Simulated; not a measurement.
# Simulated STM of 1T-CdClBr, 2 layers, AA

Wanted: filled- and empty-state images of 1T-CdClBr, 2 layers, AA.

Program: an electronic-structure code. Level of theory: plane-wave DFT, r2SCAN-D4, built-in PAW, in the first sound run; inputs show where later runs differ. Results are calculated unless marked as measured.

Report form: the programs' logs are mostly left out.

### 1. The structure

The cell holds 6 atoms: 2 Br, 2 Cd and 2 Cl. Cell: a = 3.990 Å, b = 3.990 Å, c = 45.598 Å, α = 90.0°, β = 90.0°, γ = 120.0°. Vacuum lies along c.

### 2. Relaxation

The starting cell is a guess, so the in-plane lattice and the atoms are relaxed first, with the slab cut off from its images along the normal.

The input, input.yaml:

```yaml
crystal:
  lattice:
    - [3.99, 0.0, 0.0]
    - [-1.995, 3.4554413611, 0.0]
    - [0.0, 0.0, 45.5977049512]
  atoms:
    - { symbol: Br, position: [0.6666666667, 0.3333333333, 0.4199772778] }
    - { symbol: Cd, position: [0.0, 0.0, 0.4458431692] }
    - { symbol: Cl, position: [0.3333333333, 0.6666666667, 0.4654587879] }
    - { symbol: Br, position: [0.6666666667, 0.3333333333, 0.5345412121] }
    - { symbol: Cd, position: [0.0, 0.0, 0.5604071035] }
    - { symbol: Cl, position: [0.3333333333, 0.6666666667, 0.5800227222] }
  periodic: [true, true, false]
kpoints:
  mp_grid: { grid: [8, 8, 1] }
hamiltonian:
  xc: r2scan
  dispersion: d4
scf:
  occupations: { method: fermi_dirac, width: 0.05 }
  convergence: { dr2_threshold: 1.0e-09 }
relax:
  f_tol: 0.015
  max_steps: 90
  cell: {}
output:
  write_potential: true
  write_density: true
  volumetric_format: npy
```

The run is started by

```console
$ dft run input.yaml --threads 4 --pin off --max-ram 6144MiB --backend cpu --events-out ev --progress --plain --runs-dir out
```

It took 2.5 min on 4 threads of Arm Neoverse V2, shared host; peak memory 2.1 GiB; 9.8 min of CPU time.

Relaxation path:

```csv
step,energy less that of the first step (eV),largest force component (eV/Å),volume (Å³)
1,0.0000,3.2258,628.67
2,-1.8887,1.5527,641.93
3,-2.3609,0.6272,639.06
4,-2.4888,0.2256,631.55
5,-2.5434,0.1085,619.94
6,-2.5576,0.0472,613.26
7,-2.5603,0.0216,605.61
8,-2.5603,0.0069,606.48
9*,-2.5590,0.0070,606.48
```

Relaxation steps marked * repeat the geometry before them on a plane-wave basis chosen anew for their cell, so energy and pressure can jump there.

The run keeps the 6 symmetry operations that it works with, so distortions that break them were not tested.

```csv
cell as run,before,after,change
a (Å),3.990,3.919,-1.8 %
b (Å),3.990,3.919,-1.8 %
```

The atoms that moved most (Å, along periodic axes as changes of fractional coordinates times the final cell, across vacuum about the mean position):

```csv
atom,dx,dy,dz,length
Cl6,0.000,0.000,0.935,0.935
Br1,0.000,0.000,-0.905,0.905
Cd2,0.000,0.000,-0.484,0.484
Cd5,0.000,0.000,0.424,0.424
Cl3,0.000,0.000,0.023,0.023
Br4,0.000,0.000,0.008,0.008
```

Final coordinates:

```xyz
6
Lattice="3.9189 0.0000 0.0000 -1.9595 3.3939 0.0000 0.0000 0.0000 45.5977" Properties=species:S:1:pos:R:3
Br    1.9595    1.1313   18.2447
Cd    0.0000    0.0000   19.8449
Cl    0.0000    2.2626   21.2466
Br    1.9595    1.1313   24.3814
Cd    0.0000    0.0000   25.9774
Cl    0.0000    2.2626   27.3829
```

This step gave:

* gap on the k-mesh: 3.764 eV

The lattice constant a goes from 3.990 to 3.919 Å.

### 3. Images and spectra

This step: plane-wave DFT, r2SCAN-D4, built-in PAW; Tersoff-Hamann images.

In the Tersoff-Hamann model the current follows the density of the states between the Fermi level and the bias, at the tip's place. That density is a faint tail, so the mesh is dense, empty bands are added and converged tightly, and narrow windows give the spectrum.

The cell differs from the one that the last finished run ended in (c 45.598 → 26.138 Å).

The input, input.yaml:

```yaml
crystal:
  lattice:
    - [3.9189496874, 0.0, 0.0]
    - [-1.9594748437, 3.3939099854, 0.0]
    - [0.0, 0.0, 26.1381773457]
  atoms:
    - { symbol: Br, position: [0.6666666667, 0.3333333333, 0.3251948247] }
    - { symbol: Cd, position: [0.0, 0.0, 0.3864152511] }
    - { symbol: Cl, position: [0.3333333333, 0.6666666667, 0.4400419282] }
    - { symbol: Br, position: [0.6666666667, 0.3333333333, 0.5599738527] }
    - { symbol: Cd, position: [0.0, 0.0, 0.6210336852] }
    - { symbol: Cl, position: [0.3333333333, 0.6666666667, 0.6748051753] }
kpoints:
  mp_grid: { grid: [18, 18, 1] }
hamiltonian:
  xc: r2scan
  dispersion: d4
scf:
  occupations: { method: fermi_dirac, width: 0.05 }
  convergence: { dr2_threshold: 1.0e-09 }
  n_extra_bands: 13
efield:
  axis: 3
  dipole_correction: true
  ramp_position: 0.97
  ramp_width: 0.06
output:
  band_densities:
    - { e_range: [-0.8, 0] }
    - { e_range: [-2.0, 0] }
    - { e_range: [-3.0, 0] }
    - { e_range: [0, 0.8] }
    - { e_range: [0, 2.0] }
    - { e_range: [0, 3.0] }
    - { e_range: [-3.0, -2.8] }
    - { e_range: [-2.8, -2.6] }
    - { e_range: [-2.6, -2.4] }
    - { e_range: [-2.4, -2.2] }
    - { e_range: [-2.2, -2.0] }
    - { e_range: [-2.0, -1.8] }
    - { e_range: [-1.8, -1.6] }
    - { e_range: [-1.6, -1.4] }
    - { e_range: [-1.4, -1.2] }
    - { e_range: [-1.2, -1.0] }
    - { e_range: [-1.0, -0.8] }
    - { e_range: [-0.8, -0.6] }
    - { e_range: [-0.6, -0.4] }
    - { e_range: [-0.4, -0.2] }
    - { e_range: [-0.2, 0.0] }
    - { e_range: [0.0, 0.2] }
    - { e_range: [0.2, 0.4] }
    - { e_range: [0.4, 0.6] }
    - { e_range: [0.6, 0.8] }
    - { e_range: [0.8, 1.0] }
    - { e_range: [1.0, 1.2] }
    - { e_range: [1.2, 1.4] }
    - { e_range: [1.4, 1.6] }
    - { e_range: [1.6, 1.8] }
    - { e_range: [1.8, 2.0] }
    - { e_range: [2.0, 2.2] }
    - { e_range: [2.2, 2.4] }
    - { e_range: [2.4, 2.6] }
    - { e_range: [2.6, 2.8] }
    - { e_range: [2.8, 3.0] }
  band_residual_tolerance: 0.0001
  dos: { projected: true, e_range: [-5, 4] }
  write_potential: true
  write_density: true
  volumetric_format: npy
```

The job ended after 44 s (4 threads; peak memory 1.7 GiB; 2.9 min of CPU time).

This step gave:

* dipole along the normal: -0.01786 e·Å
* decay constant at -2 V: 1.548 Å⁻¹
* decay constant at -3 V: 1.615 Å⁻¹
* decay constant at +2 V: 1.001 Å⁻¹
* decay constant at +3 V: 0.9658 Å⁻¹
* step between the vacuum levels: 0.2429 eV
* ionisation energy, upper face: 7.775 eV
* electron affinity, upper face: 4.011 eV
* ionisation energy, lower face: 7.532 eV

Tip height over the top atom over a1 and a2. Constant current at the density 7.810e-06 e/Å^3, sample bias +2 V.

Ten even steps from '0' (2.43 Å) to '9' (2.58 Å), each cell a mean:
```
444444445555555555555444444444
444444555666666666655554444444
444455566677777777665554444444
444556677888888877665554443334
445566778899998887665544433334
445667889999999887665443333333
455677899999998876654433333333
456678899999998776544332222333
456778899999887665433222222233
456778899998876554322111112233
456778888887765443221111111233
456677777776654322110000011233
456667777665543221100000011233
455666666554432210000000011233
445555555443321100000000112233
445555544433221100000000112233
444444443332211100000011122333
444444433322211110011111223334
444444333322221111111122233334
444443333333222222222233333334
444444333333333333333333333444
444444444444444444444444444444
```
Columns: a1 from 0 to 0.967; rows upwards: a2 from 0 to 0.967.

Tip height over the top atom over a1 and a2. Constant current at the density 4.184e-07 e/Å^3, sample bias +2 V.

Ten even steps from '0' (3.985 Å) to '9' (4.019 Å), each cell a mean:
```
333333444555555555555444333333
333344455566666666655444333333
333445566677777777665544333333
334456677788888877665544333333
344566778899998877665443333333
445567789999999877655443322233
445677889999998876654333222233
456678899999988766544322222233
456778999999987665433222222233
456778889988876654322111112233
456778888887765443221110112234
456677777776654332110000011234
456667777665543221100000011233
455566666554332210000000012233
445555555443321100000000012233
444444444332211100000000112233
344444433322211000000001122233
333333333222211111111111222233
333333332222211111111122222233
333333333222222222222222223333
333333333333333333333333333333
333333333344444444444433333333
```
Columns: a1 from 0 to 0.967; rows upwards: a2 from 0 to 0.967.

Tip height over the top atom over a1 and a2. Constant current at the density 1.009e-07 e/Å^3, sample bias -2 V.

Ten even steps from '_' (2.04 Å) to '@' (2.64 Å), each cell a mean:
```
__..--==++**##%%%%@@@@@@@@@@@@@@@@@@@@@@@@%%%%##**++==::..__
..--==**####%%@@@@@@@@@@@@@@@@@@@@@@@@@@@@%%%%##**++==::..__
--++**##%%%%@@@@@@@@@@@@@@@@@@@@@@@@@@@@@@%%%%##**++--::..::
++**##%%@@@@@@@@@@@@%%%%%%%%%%@@@@@@@@@@@@%%%%##**==--..::--
**##%%@@@@@@@@@@%%%%########%%%%@@@@@@@@@@%%%%**++--::..--==
##%%@@@@@@@@@@%%##**++++++**##%%@@@@@@@@@@%%##**==::..::==**
%%@@@@@@@@@@%%##**==----++##%%@@@@@@@@@@%%%%**++--::::==**##
@@@@@@@@@@@@%%##++----==**##%%@@@@@@@@@@%%##**==::::--++##%%
@@@@@@@@@@%%%%##**++**##%%%%@@@@@@@@@@%%##**++--::--++**##%%
@@@@@@@@@@%%%%########%%@@@@@@@@@@@@%%%%##++==----==**##%%@@
@@@@@@@@@@@@%%%%%%%%@@@@@@@@@@@@@@@@%%##**==----==++**%%%%@@
@@@@@@@@@@@@@@@@@@@@@@@@@@@@@@@@%%%%##++==--::--==**##%%%%@@
@@@@@@@@@@@@@@@@@@@@@@@@@@@@@@%%##**++==--::::--++**##%%%%@@
@@@@@@@@@@@@@@@@@@@@@@@@%%%%####**++==::....::--++**####%%%%
%%%%@@@@@@@@@@@@%%%%%%%%##****++==--::......::--==++**####%%
##%%%%%%%%%%%%%%######**++++==----::::::::::::--====++****##
**############****++====----------------------------====++**
++++******++++==----::::----====++++++++++====--::::::--====
==========----::::::::--==++******####****++====--::::::::--
::::::::::....::--==++****####%%%%%%%%####****++==--::....::
______....::--==++**####%%%%@@@@@@@@%%%%%%##**++++--::::..__
____..::--==++**####%%%%@@@@@@@@@@@@@@@@%%%%##**++==--::..__
```
Columns: a1 from 0 to 0.967; rows upwards: a2 from 0 to 0.967.

Tip height over the top atom over a1 and a2. Constant current at the density 1.622e-04 e/Å^3, sample bias -3 V.

Values in Å, 12 rows by 16 columns, each cell a mean:
```
2.06 2.17 2.30 2.41 2.50 2.57 2.61 2.63 2.63 2.60 2.54 2.47 2.36 2.24 2.12 2.04
2.20 2.34 2.46 2.56 2.63 2.68 2.71 2.72 2.70 2.65 2.58 2.49 2.37 2.24 2.13 2.11
2.36 2.48 2.59 2.67 2.73 2.76 2.78 2.76 2.73 2.67 2.58 2.47 2.34 2.22 2.16 2.22
2.47 2.58 2.67 2.74 2.78 2.80 2.79 2.77 2.71 2.64 2.54 2.41 2.28 2.20 2.22 2.33
2.54 2.64 2.71 2.76 2.79 2.79 2.77 2.73 2.66 2.56 2.44 2.31 2.20 2.19 2.28 2.41
2.57 2.65 2.71 2.75 2.76 2.74 2.71 2.65 2.56 2.45 2.32 2.19 2.13 2.19 2.32 2.45
2.56 2.62 2.67 2.68 2.68 2.65 2.60 2.52 2.41 2.28 2.14 2.06 2.08 2.20 2.34 2.46
2.50 2.56 2.58 2.59 2.57 2.52 2.45 2.36 2.23 2.11 2.01 2.00 2.07 2.20 2.32 2.42
2.40 2.44 2.45 2.43 2.40 2.34 2.27 2.18 2.10 2.04 2.02 2.04 2.10 2.18 2.27 2.34
2.27 2.29 2.28 2.27 2.24 2.21 2.18 2.17 2.16 2.16 2.16 2.15 2.16 2.18 2.21 2.24
2.11 2.11 2.13 2.15 2.19 2.24 2.29 2.32 2.34 2.34 2.33 2.29 2.25 2.20 2.15 2.12
2.01 2.05 2.14 2.23 2.32 2.40 2.46 2.49 2.50 2.49 2.45 2.40 2.32 2.22 2.12 2.04
```
Columns: a1 from 0 to 0.967; rows upwards: a2 from 0 to 0.967.

Density over a1 and a2. Constant height 4 Å over the top atom, sample bias -2 V.

Ten even steps from '0' (5.25 × 1e-10 e/Å³) to '9' (6.82 × 1e-10 e/Å³), each cell a mean:
```
001224567789999999887654321100
012345678888888888887765321100
123467788877777778887765321101
245677877655445667887764321111
456788765432234567887754321112
567887653210123567887654221224
678876531000024578887653222345
889875420000135788887543223456
999875321112357899986543334568
999875432234678999876543345689
999876544556899998765443456789
999877666778999987654444456889
998887777889998876544444567789
888888888888877655443344556778
777777777776655544433344455666
566666666555444444444444444455
444554444333333444444443333334
333333322222334455555443322222
122221111223445666665543222111
000011112334567788776543221111
000001123456788999877654321100
000012345678899999987654321100
```
Columns: a1 from 0 to 0.967; rows upwards: a2 from 0 to 0.967.

Table of local density of states 4 A over the top atom by energy, zero at the Fermi level of the run, which the smearing sets inside the gap; values in e/(Å³ eV):

```csv
energy (eV),mean over the cell,over Cl (atom 6),over Cd (atom 5),over Br (atom 4)
-2.90,8.3e-7,1.4e-6,5.1e-7,6.1e-7
-2.70,2.0e-6,3.4e-6,1.3e-6,1.3e-6
-2.30,1.5e-6,3.1e-6,9.2e-7,6.5e-7
-2.10,1.2e-7,1.4e-7,9.8e-8,1.0e-7
-1.70,0,0,0,0
-1.50,0,0,0,0
-1.10,0,0,0,0
-0.90,0,0,0,0
-0.50,0,0,0,0
-0.30,0,0,0,0
-0.10,0,0,0,0
0.30,0,0,0,0
0.50,0,0,0,0
0.90,0,0,0,0
1.10,0,0,0,0
1.50,0,0,0,0
1.70,0,0,0,0
2.10,3.3e-6,3.4e-6,3.2e-6,3.1e-6
2.30,8.2e-7,8.3e-7,8.3e-7,8.1e-7
2.70,1.7e-5,1.7e-5,1.5e-5,1.8e-5
2.90,1.8e-5,2.0e-5,1.6e-5,1.9e-5
```

States from 0 to 2 eV. Planar mean of the window's density against height over the top atom:

```csv
height over the top atom (Å),planar mean of the window's density (e/Å³)
1.50,4.3e-5
1.75,2.9e-5
2.00,1.9e-5
2.25,1.2e-5
2.50,7.8e-6
2.75,4.9e-6
3.00,3.0e-6
3.25,1.9e-6
3.50,1.1e-6
3.75,6.9e-7
4.00,4.2e-7
4.25,2.5e-7
4.50,1.5e-7
4.75,9.2e-8
5.00,5.6e-8
5.25,3.3e-8
5.50,2.0e-8
5.75,1.2e-8
6.00,7.4e-9
6.25,4.5e-9
6.50,2.8e-9
6.75,1.8e-9
```

Projected DOS per atom over height of the atomic layer and energy from the Fermi level. Layers: Br Cd Cl Br Cd Cl from below.

Ten even steps from '_' (0.00 states/eV) to '@' (4.68 states/eV), each cell a mean:
```
____________
________..__
..==....--__
__..________
____________
____________
____________
____________
____________
____________
____________
____________
____________
____________
..____::____
##__--@@__--
**__::::__::
..__::..__==
--__++--__**
::__==..__--
..__::::__::
::__::..__..
```
Columns: height of the atomic layer (Å) from 8.5 to 17.6 (not evenly spaced); rows upwards: energy from the Fermi level (eV) from -4.97 to 3.92.

Band density in the ca plane at fractional y = 0.000, with atoms of Cd within 0.2 Å of it.

Ten even steps from '0' (0.00 × 1e-3 Å⁻³) to '9' (8.50 × 1e-3 Å⁻³), each cell a mean:
```
00000000000000000000000000000000000000003750
00000000000000000000000000000000000000000210
00000000000000000000000000000000000123210000
00000000000000000000000000000000001257520000
00000000000000000000000000000000001489731000
00000000000000000000000000000000001378631000
00000000000000000000000000000000000245310000
00000000000000000000000000000000000011100000
00000000000000000000000000000000000000002431
00000000000000000000000000000000000000003960
```
Columns run along c (16.0 Å, from fractional 0.05 to 0.66 of the cell), rows up along a (3.9 Å). Atoms in or near the plane, at fractional coordinates: Cd at (0.39, 0.00), Cd at (0.62, 0.00).

(Part 1 of 2 ends here.)

[Logs are printed without paths, hosts, clocks, repeated set-up lines and the standing remarks that a program may print on its own settings, such as how far it seeks lower states.]

[Hosts, paths, dates, database ids (printed as entryN), source tags and the programs' standing remarks are cut or masked in the printed files.]
